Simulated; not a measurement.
## Simulated STM of Ni(111)-(2x1)-S, fcc site

Aim: Tersoff-Hamann images and vacuum spectra of Ni(111)-(2x1)-S, fcc site.

Method: plane-wave DFT, PBE, built-in PAW, in the first sound run; inputs show where later runs differ.

This is a report of a sequence of runs, with most program output left out.

## (1) The starting structure

The cell holds 9 atoms: 8 Ni and 1 S. Its edges and angles: a = 4.978 Å, b = 2.489 Å, c = 24.938 Å, α = 90.0°, β = 90.0°, γ = 60.0°. Vacuum lies along c.

## (2) Relaxing the slab

The structure is relaxed first, because levels and dipoles at a surface follow the positions of the outer atoms.

Contents of input.yaml:

```yaml
crystal:
  lattice:
    - [4.9780317396, 0.0, 0.0]
    - [1.2445079349, 2.1555509736, 0.0]
    - [0.0, 0.0, 24.9376874782]
  atoms:
    - { symbol: Ni, position: [0.0, 0.0, 0.3408495678], spin: 0.7 }
    - { symbol: Ni, position: [0.5, 0.0, 0.3408495678], spin: 0.7 }
    - { symbol: Ni, position: [0.16666667, 0.33333333, 0.4223436097], spin: 0.7 }
    - { symbol: Ni, position: [0.66666667, 0.33333333, 0.4223436097], spin: 0.7 }
    - { symbol: Ni, position: [0.33333333, 0.66666667, 0.5038376516], spin: 0.7 }
    - { symbol: Ni, position: [0.83333333, 0.66666667, 0.5038376516], spin: 0.7 }
    - { symbol: Ni, position: [0.0, 0.0, 0.5853316935], spin: 0.7 }
    - { symbol: Ni, position: [0.5, 0.0, 0.5853316935], spin: 0.7 }
    - { symbol: S, position: [0.1666666667, 0.3333333333, 0.6591504322] }
magnetization:
  spin_polarized: true
kpoints:
  mp_grid: { grid: [7, 13, 1] }
hamiltonian:
  xc: pbe
scf:
  occupations: { method: fermi_dirac, width: 0.1 }
  convergence: { dr2_threshold: 1.0e-08 }
efield:
  axis: 3
  dipole_correction: true
  ramp_position: 0.97
  ramp_width: 0.06
relax:
  f_tol: 0.015
  max_steps: 90
  constraints: [{ sites: [0, 1, 2, 3] }]
output:
  write_potential: true
  write_density: true
  volumetric_format: npy
```

The run is started by

```console
$ dft run input.yaml --threads 4 --pin off --max-ram 12288MiB --backend cpu --events-out ev --progress --plain --runs-dir out
```

Run time: 9.9 min. Hardware: 4 threads of Arm Neoverse V1, shared host; peak memory 1.9 GiB; 39 min of CPU time.

Relaxation path:

```
step  energy less that of the first step (eV)  largest force component (eV/Å)
   1                                   0.0000                          1.2814
   2                                  -0.0759                          0.9930
   3                                  -0.1488                          0.5095
   4                                  -0.1615                          0.1403
   5                                  -0.1659                          0.0122
```

The atoms that moved most (Å):

```
atom      dx      dy      dz  length
  S9   0.090  -0.051  -0.181   0.208
 Ni7  -0.036   0.021   0.053   0.068
 Ni8   0.018  -0.010  -0.017   0.027
 Ni5  -0.004   0.003  -0.016   0.017
 Ni6   0.000   0.001   0.009   0.009
```

Final coordinates:

```cif
data_structure
_symmetry_space_group_name_H-M 'P 1'
_symmetry_Int_Tables_number 1
_cell_length_a 4.9780
_cell_length_b 2.4890
_cell_length_c 24.9377
_cell_angle_alpha 90.000
_cell_angle_beta 90.000
_cell_angle_gamma 60.000
_cell_volume 267.59
loop_
_atom_site_label
_atom_site_type_symbol
_atom_site_fract_x
_atom_site_fract_y
_atom_site_fract_z
_atom_site_occupancy
Ni1 Ni 0.00000 0.00000 0.34085 1
Ni2 Ni 0.50000 0.00000 0.34085 1
Ni3 Ni 0.16667 0.33333 0.42234 1
Ni4 Ni 0.66667 0.33333 0.42234 1
Ni5 Ni 0.33229 0.66799 0.50319 1
Ni6 Ni 0.83311 0.66736 0.50419 1
Ni7 Ni 0.99031 0.00996 0.58746 1
Ni8 Ni 0.50475 0.99546 0.58464 1
S9 S 0.19061 0.30969 0.65189 1
```

This step gave:

```yaml
energy_at_zero_smearing: -47618.4576 eV
total_moment: 4.513 μB
work_function_upper_face: 4.921 eV
work_function_lower_face: 5.070 eV
dipole_along_the_normal: 0.008839 e·Å
step_between_the_vacuum_levels: -0.1491 eV
```

Site moment by atom:

```
atom  site moment (μB)
 Ni1             0.701
 Ni2             0.729
 Ni3             0.706
 Ni4             0.697
 Ni5             0.663
 Ni6             0.537
 Ni7             0.294
 Ni8             0.405
  S9             0.032
```

The relaxation took 5 steps and lowered the energy by 0.17 eV; the largest force on the free atoms ends at 0.012 eV/Å.

The work function of the upper face is 4.92 eV.

## (3) Images and spectra

This step: plane-wave DFT, PBE, built-in PAW; Tersoff-Hamann images.

In the Tersoff-Hamann model the current follows the density of the states between the Fermi level and the bias, at the tip's place. That density is a faint tail, so the mesh is dense, empty bands are added and converged tightly, and narrow windows give the spectrum.

Contents of input.yaml:

```yaml
crystal:
  lattice:
    - [4.9780317395, 0.0, 0.0]
    - [1.2445079349, 2.1555509736, 0.0]
    - [0.0, 0.0, 24.9376874782]
  atoms:
    - { symbol: Ni, position: [0.0, 0.0, 0.3408495678], spin: 0.7 }
    - { symbol: Ni, position: [0.5, 0.0, 0.3408495678], spin: 0.7 }
    - { symbol: Ni, position: [0.16666667, 0.33333333, 0.4223436097], spin: 0.7 }
    - { symbol: Ni, position: [0.66666667, 0.33333333, 0.4223436097], spin: 0.7 }
    - { symbol: Ni, position: [0.3322869174, 0.6679926532, 0.5031851767], spin: 0.7 }
    - { symbol: Ni, position: [0.8331051345, 0.6673556216, 0.5041915312], spin: 0.7 }
    - { symbol: Ni, position: [-0.00968565, 0.0099595301, 0.5874587859], spin: 0.7 }
    - { symbol: Ni, position: [0.5047508369, -0.0045434209, 0.5846415937], spin: 0.7 }
    - { symbol: S, position: [0.190613658, 0.309686552, 0.6518931768] }
magnetization:
  spin_polarized: true
kpoints:
  mp_grid: { grid: [18, 30, 1] }
hamiltonian:
  xc: pbe
scf:
  occupations: { method: fermi_dirac, width: 0.05 }
  convergence: { dr2_threshold: 1.0e-09 }
  n_extra_bands: 20
efield:
  axis: 3
  dipole_correction: true
  ramp_position: 0.97
  ramp_width: 0.06
output:
  band_densities:
    - { e_range: [-0.05, 0] }
    - { e_range: [-0.4, 0] }
    - { e_range: [-1.2, 0] }
    - { e_range: [0, 0.05] }
    - { e_range: [0, 0.4] }
    - { e_range: [0, 1.2] }
    - { e_range: [-2.0, -1.8] }
    - { e_range: [-1.8, -1.6] }
    - { e_range: [-1.6, -1.4] }
    - { e_range: [-1.4, -1.2] }
    - { e_range: [-1.2, -1.0] }
    - { e_range: [-1.0, -0.8] }
    - { e_range: [-0.8, -0.6] }
    - { e_range: [-0.6, -0.4] }
    - { e_range: [-0.4, -0.2] }
    - { e_range: [-0.2, 0.0] }
    - { e_range: [0.0, 0.2] }
    - { e_range: [0.2, 0.4] }
    - { e_range: [0.4, 0.6] }
    - { e_range: [0.6, 0.8] }
    - { e_range: [0.8, 1.0] }
    - { e_range: [1.0, 1.2] }
    - { e_range: [1.2, 1.4] }
    - { e_range: [1.4, 1.6] }
    - { e_range: [1.6, 1.8] }
    - { e_range: [1.8, 2.0] }
  band_residual_tolerance: 0.0001
  dos: { projected: true, e_range: [-5, 4] }
  write_potential: true
  write_density: true
  volumetric_format: npy
```

Run time: 20 min. Hardware: 4 threads; peak memory 11 GiB.

Numbers from this step:

```yaml
energy_at_zero_smearing: -47618.4531 eV
total_moment: 4.715 μB
work_function_lower_face: 5.055 eV
dipole_along_the_normal: 0.007891 e·Å
decay_constant_at_minus_0p05_v: 1.321 Å⁻¹
decay_constant_at_minus_0p4_v: 1.307 Å⁻¹
decay_constant_at_minus_1p2_v: 1.328 Å⁻¹
decay_constant_at_plus_0p05_v: 1.309 Å⁻¹
decay_constant_at_plus_0p4_v: 1.262 Å⁻¹
decay_constant_at_plus_1p2_v: 1.225 Å⁻¹
step_between_the_vacuum_levels: -0.1331 eV
```

Tip height over the top atom over a1 and a2. Constant current at the density 5.620e-08 e/Å^3, sample bias +0.05 V, tip polarisation 0.4 along the up spin.

Ten even steps from '_' (4.36 Å) to '@' (4.60 Å):
```
##%%@@@@@@@@%%##++--::..____..::==++
##%%@@@@@@@@%%**++--::..____..--==**
##%%@@@@@@%%%%**++--::..____..--==**
##%%@@@@@@%%%%**++--::..__....--==**
##%%@@@@@@%%##**++--::..____..--==**
##%%@@@@@@%%##**++--::..____..--++**
##%%@@@@@@%%##**++--::______..--++**
##%%@@@@@@%%%%**++--..______..--++**
##%%@@@@@@@@%%**++--..______..--==**
##@@@@@@@@@@%%**++--..______..--==**
##@@@@@@@@@@%%**++--..______..::==**
##%%@@@@@@@@%%**++--..______..::==**
##%%@@@@@@@@%%**++--::______..::==**
##%%@@@@@@@@%%##++--::______..::==**
##%%@@@@@@@@%%##++--::______..::==**
##%%@@@@@@@@%%##++--::..____..::==++
##%%@@@@@@@@%%##++--::..____..::==++
##%%@@@@@@@@%%##++--::..____..::==++
```
Columns: a1 from 0 to 0.944; rows upwards: a2 from 0 to 0.944.

Tip height over the top atom over a1 and a2. Constant current at the density 2.384e-05 e/Å^3, sample bias +0.4 V, tip polarisation 0.4 along the up spin.

Ten even steps from '_' (2.59 Å) to '@' (3.20 Å):
```
####%%%%%%%%%%##**++--::..::::==++**
####%%%%%%%%%%##**++--::::::--==++**
##%%%%%%%%%%####**==--::::::--==****
##%%%%%%%%%%##**++==--::::::--++**##
%%%%%%%%%%%%##**++==--::..::--++**##
%%%%@@%%%%%%##**++==--....::--++**##
%%@@@@@@%%%%##**++==::....::--++**##
%%@@@@@@@@%%##**++==::..__..--++**##
%%@@@@@@@@%%##**++--::..__..::==**##
%%@@@@@@@@%%%%**++==::______::==**##
%%@@@@@@@@@@%%##++==::______::==**##
%%@@@@@@@@@@%%##++==::______..--++##
%%@@@@@@@@@@%%##**==::..____..--++**
##%%@@@@@@@@%%##**==--..____..--==**
##%%@@@@@@@@%%##**==--..____..::==**
##%%@@@@@@@@%%##**++--..____..--==**
##%%%%@@@@@@%%##**++--::....::--==++
####%%%%@@%%%%##**++--::....::--==**
```
Columns: a1 from 0 to 0.944; rows upwards: a2 from 0 to 0.944.

Tip height over the top atom over a1 and a2. Constant current at the density 5.463e-07 e/Å^3, sample bias +0.4 V.

Ten even steps from '_' (4.37 Å) to '@' (4.60 Å):
```
##%%@@@@@@%%##**++--::..____..--==**
##%%@@@@@@%%##**++--::..__..::--==**
##%%@@@@@@%%##**==--::..__..::--++**
##%%@@@@@@%%##**==--....__..::--++**
##%%@@@@@@%%##**==--..____..::--++**
%%%%@@@@@@%%##**==--..____..::--++**
%%@@@@@@@@%%##**==--..______::--++**
%%@@@@@@@@%%##**==--..______::--++##
%%@@@@@@@@%%##**==--..______..--++**
%%@@@@@@@@%%##**==--..______..--++**
%%@@@@@@@@%%##**==--..______..--++**
%%@@@@@@@@@@##**==--..______..--==**
##@@@@@@@@@@##**==--..______..--==**
##%%@@@@@@@@%%**++--..______..::==**
##%%@@@@@@@@%%**++--..______..::==**
##%%@@@@@@@@%%**++--..______..::==**
##%%@@@@@@%%##**++--::______..--==**
##%%@@@@@@%%##**++--::..____..--==**
```
Columns: a1 from 0 to 0.944; rows upwards: a2 from 0 to 0.944.

Tip height over the top atom over a1 and a2. Constant current at the density 1.700e-05 e/Å^3, sample bias -0.4 V.

Values in Å, 12 rows by 16 columns, each cell a mean:
```
3.05 3.08 3.10 3.10 3.09 3.07 3.04 3.00 2.93 2.87 2.82 2.80 2.83 2.89 2.95 3.00
3.06 3.08 3.10 3.10 3.09 3.07 3.03 2.99 2.93 2.87 2.82 2.81 2.84 2.90 2.96 3.01
3.07 3.09 3.10 3.10 3.09 3.06 3.03 2.98 2.92 2.86 2.82 2.81 2.85 2.92 2.98 3.03
3.08 3.10 3.11 3.10 3.09 3.06 3.02 2.97 2.91 2.85 2.80 2.80 2.85 2.92 2.99 3.04
3.10 3.12 3.12 3.11 3.09 3.06 3.02 2.97 2.89 2.83 2.79 2.79 2.84 2.91 2.99 3.05
3.10 3.12 3.13 3.12 3.10 3.07 3.02 2.97 2.89 2.82 2.77 2.77 2.82 2.90 2.98 3.05
3.10 3.12 3.13 3.13 3.11 3.08 3.03 2.97 2.89 2.82 2.76 2.75 2.80 2.88 2.97 3.04
3.09 3.12 3.13 3.13 3.11 3.08 3.04 2.98 2.90 2.82 2.76 2.74 2.78 2.86 2.95 3.03
3.08 3.11 3.13 3.13 3.12 3.09 3.05 2.99 2.91 2.83 2.76 2.74 2.77 2.84 2.93 3.01
3.06 3.10 3.12 3.13 3.11 3.09 3.05 3.00 2.92 2.84 2.78 2.75 2.77 2.84 2.92 3.00
3.05 3.09 3.11 3.12 3.11 3.09 3.05 3.00 2.93 2.86 2.80 2.77 2.79 2.85 2.92 2.99
3.04 3.08 3.10 3.11 3.10 3.08 3.05 3.00 2.93 2.87 2.81 2.79 2.81 2.86 2.93 2.99
```
Columns: a1 from 0 to 0.944; rows upwards: a2 from 0 to 0.944.

Density over a1 and a2. Constant height 4.5 Å over the top atom, sample bias +1.2 V.

Ten even steps from '_' (1.29 × 1e-6 e/Å³) to '@' (2.47 × 1e-6 e/Å³):
```
**##%%@@@@%%##++==::..______..::--++
**##%%@@%%%%##++==::..______..::--++
**##%%@@%%%%**++==::..______..::--++
**%%%%@@%%%%**++--::..______..::--++
##%%%%@@%%%%**++--::..______..::==++
##%%@@@@%%%%**++--::..______..::==++
##%%@@@@@@%%**++--::..______..::==++
##%%@@@@@@%%**++--::..______..::==++
##%%@@@@@@%%**++--::..______..::==++
##%%@@@@@@%%##++--::..______..::--++
##%%@@@@@@%%##++--::..______..::--++
##%%@@@@@@%%##++--::..________::--++
##%%@@@@@@%%##++==::..________::--++
**%%@@@@@@%%##++==::..________::--++
**%%@@@@@@%%##++==::..________::--++
**%%@@@@@@%%##++==::..________::--++
**##%%@@@@%%##++==::..______..::--++
**##%%@@@@%%##++==::..______..::--++
```
Columns: a1 from 0 to 0.944; rows upwards: a2 from 0 to 0.944.

The local density of states 4 A over the top atom by energy, zero at the Fermi level; values in e/(Å³ eV):

```
energy (eV)  mean over the cell  over S (atom 9)  over Ni (atom 7)
      -1.90              9.8e-7           1.6e-6            1.2e-6
      -1.70              1.0e-6           1.6e-6            1.2e-6
      -1.50              9.4e-7           1.6e-6            1.2e-6
      -1.30              1.9e-6           3.1e-6            2.2e-6
      -1.10              1.5e-6           2.4e-6            1.9e-6
      -0.90              2.0e-6           3.1e-6            2.4e-6
      -0.70              2.3e-6           3.3e-6            2.8e-6
      -0.50              3.3e-6           4.6e-6            3.9e-6
      -0.30              3.0e-6           3.7e-6            3.4e-6
      -0.10              3.1e-6           4.1e-6            3.4e-6
      -0.03              2.9e-6           3.8e-6            3.0e-6
       0.03              3.6e-6           4.9e-6            4.0e-6
       0.10              4.5e-6           6.2e-6            5.0e-6
       0.30              5.1e-6           6.9e-6            5.6e-6
       0.50              5.6e-6           7.8e-6            6.1e-6
       0.70              4.5e-6           6.7e-6            5.0e-6
       0.90              5.2e-6           7.1e-6            5.5e-6
       1.10              6.6e-6           9.8e-6            7.9e-6
       1.30              6.3e-6           8.3e-6            6.9e-6
       1.50              9.1e-6           1.2e-5            1.1e-5
       1.70              9.4e-6           1.2e-5            1.0e-5
       1.90              1.2e-5           1.4e-5            1.3e-5
```

Spin polarisation of the vacuum states at 4 A against energy, zero at the Fermi level:

```
energy (eV)  mean over the cell  over S (atom 9)  over Ni (atom 7)
      -1.90               0.229            0.260             0.274
      -1.70               0.133            0.166            0.0781
      -1.50              -0.309           -0.294            -0.352
      -1.30             -0.0101          -0.0477           -0.0114
      -1.10             -0.0282          -0.0625           -0.0463
      -0.90               0.215            0.181             0.232
      -0.70              -0.267           -0.336            -0.267
      -0.50              0.0830           0.0258            0.0567
      -0.30               0.365            0.293             0.317
      -0.10               0.362            0.399             0.412
      -0.03               0.410            0.462             0.458
       0.03               0.365            0.430             0.403
       0.10              0.0466            0.148            0.0556
       0.30              -0.252           -0.129            -0.253
       0.50              -0.211           -0.205            -0.233
       0.70              0.0337          -0.0395            0.0311
       0.90              -0.259           -0.216            -0.255
       1.10               0.322            0.353             0.382
       1.30               0.303            0.235             0.304
       1.50              -0.413           -0.409            -0.438
       1.70               0.112           0.0965             0.101
       1.90             0.00299           0.0455            0.0144
```

States from 0 to 0.05 eV. Table of planar mean of the window's density by height over the top atom:

```
height over the top atom (Å)  planar mean of the window's density (e/Å³)
                        1.50                                      1.4e-4
                        1.75                                      7.2e-5
                        2.00                                      3.6e-5
                        2.25                                      1.8e-5
                        2.50                                      9.5e-6
                        2.75                                      4.9e-6
                        3.00                                      2.5e-6
                        3.25                                      1.3e-6
                        3.50                                      6.8e-7
                        3.75                                      3.5e-7
                        4.00                                      1.8e-7
                        4.25                                      9.5e-8
                        4.50                                      4.9e-8
                        4.75                                      2.6e-8
                        5.00                                      1.4e-8
                        5.25                                      7.1e-9
                        5.50                                      3.8e-9
                        5.75                                      2.0e-9
                        6.00                                      1.1e-9
                        6.25                                     5.7e-10
                        6.50                                     3.1e-10
                        6.75                                     1.7e-10
                        7.00                                     9.2e-11
```

Projected DOS per atom over height of the atomic layer and energy from the Fermi level. Layers: Ni2 Ni2 Ni2 Ni2 S from below.

Ten even steps from '0' (0.10 states/eV) to '9' (3.55 states/eV), each cell a mean:
```
00001
00000
00000
00000
00000
00000
00000
00000
11111
55431
43441
98970
86670
96760
86660
66660
45551
34541
24431
24322
12222
01111
```
Columns: height of the atomic layer (Å) from 8.5 to 16.3 (not evenly spaced); rows upwards: energy from the Fermi level (eV) from -4.97 to 3.92.

Site moment by atom:

```
atom  site moment (μB)
 Ni1             0.708
 Ni2             0.735
 Ni3             0.722
 Ni4             0.715
 Ni5             0.690
 Ni6             0.566
 Ni7             0.344
 Ni8             0.458
  S9             0.039
```

Spin density in the ca plane at fractional y = 0.310, with atoms of Ni and S within 0.2 Å of it.

Ten even steps from '0' (0.0 e/Å³) to '9' (1.9 e/Å³), each cell a mean:
```
00000000000000000000000000000000000000000000
00000000000000000000000000000000000000000000
00000000110000000000000000000000000000000000
00000001771000000000000000000000000000000000
00000001771000000000000000000000000000000000
00000000110000000000000000000000000000000000
00000000000000000000000000000000000000000000
00000000000000000000000000000000000000000000
00000000000000000000000000000000000000000000
00000000330000000000000000000000000000000000
00000002991000000000000000000000000000000000
00000001330000000000000000000000000000000000
00000000000000000000000000000000000000000000
```
Columns run along c (16.0 Å, from fractional 0.30 to 0.94 of the cell), rows up along a (5.0 Å). Atoms in or near the plane, at fractional coordinates: Ni at (0.42, 0.17), Ni at (0.42, 0.67), S at (0.65, 0.19).

Band density in the ca plane at fractional y = 0.310, with atoms of Ni and S within 0.2 Å of it.

Ten steps, logarithmic in the rise over the least value, from '0' (0.00 Å⁻³) to '9' (0.17 Å⁻³), each cell a mean:
```
11232100000002321123420011000000000000000000
01232001110002321013420000000000000000000000
00111013553101110001210000000000000000000000
00000015995100000000000000000000000000000000
00000016995100000000000000000000000000000000
11121013553001110001110000000000000000000000
12342101110011210013310000000000000000000000
12343100000012221013310122100000000000000000
11232002321001110012211233210000000000000000
11111015874100000001101222210000000000000000
00000026996200000000001201210000000000000000
00000025774100000000001233210000000000000000
01111001232001110012210222210000000000000000
```
Columns run along c (16.0 Å, from fractional 0.30 to 0.94 of the cell), rows up along a (5.0 Å). Atoms in or near the plane, at fractional coordinates: Ni at (0.42, 0.17), Ni at (0.42, 0.67), S at (0.65, 0.19).

Band density in the ca plane at fractional y = 0.310, with atoms of Ni and S within 0.2 Å of it.

Ten steps, logarithmic in the rise over the least value, from '0' (0.0 Å⁻³) to '9' (1.2 Å⁻³), each cell a mean:
```
12343100000012321123431011100000000000000000
12332101111012221013421000000000000000000000
01111013553101110001210000000000000000000000
00000025995100000000000000000000000000000000
00000026995100000000000000000000000000000000
01121013553001110011210000000000000000000000
12332101111012221013320000000000000000000000
12343100110012321024420122100000000000000000
11222102332001210013211233210000000000000000
01110015774100000001101222210000000000000000
00000026995100000000001201210000000000000000
01110014775100000000101233210000000000000000
11222102332001111012210222210000000000000000
```
Columns run along c (16.0 Å, from fractional 0.30 to 0.94 of the cell), rows up along a (5.0 Å). Atoms in or near the plane, at fractional coordinates: Ni at (0.42, 0.17), Ni at (0.42, 0.67), S at (0.65, 0.19).

By hand: a state at energy E under a flat barrier decays with κ = 0.512 √(barrier in eV) Å⁻¹. For the window at +0.05 V the mean barrier is 4.92 − (+0.03) = 4.90 eV, so κ = 1.13 Å⁻¹ for states at the zone centre; the fit gives 1.31 Å⁻¹. It is larger, as for states with momentum along the surface, which decay faster.

Over the biases and setpoints the corrugation runs from 0.16 to 0.61 Å.

(Continued in part 2 of 2.)

[Logs are printed without paths, hosts, clocks, repeated set-up lines and the standing remarks that a program may print on its own settings, such as how far it seeks lower states.]

[Hosts, paths, dates, database ids (printed as entryN), source tags and the programs' standing remarks are cut or masked in the printed files.]
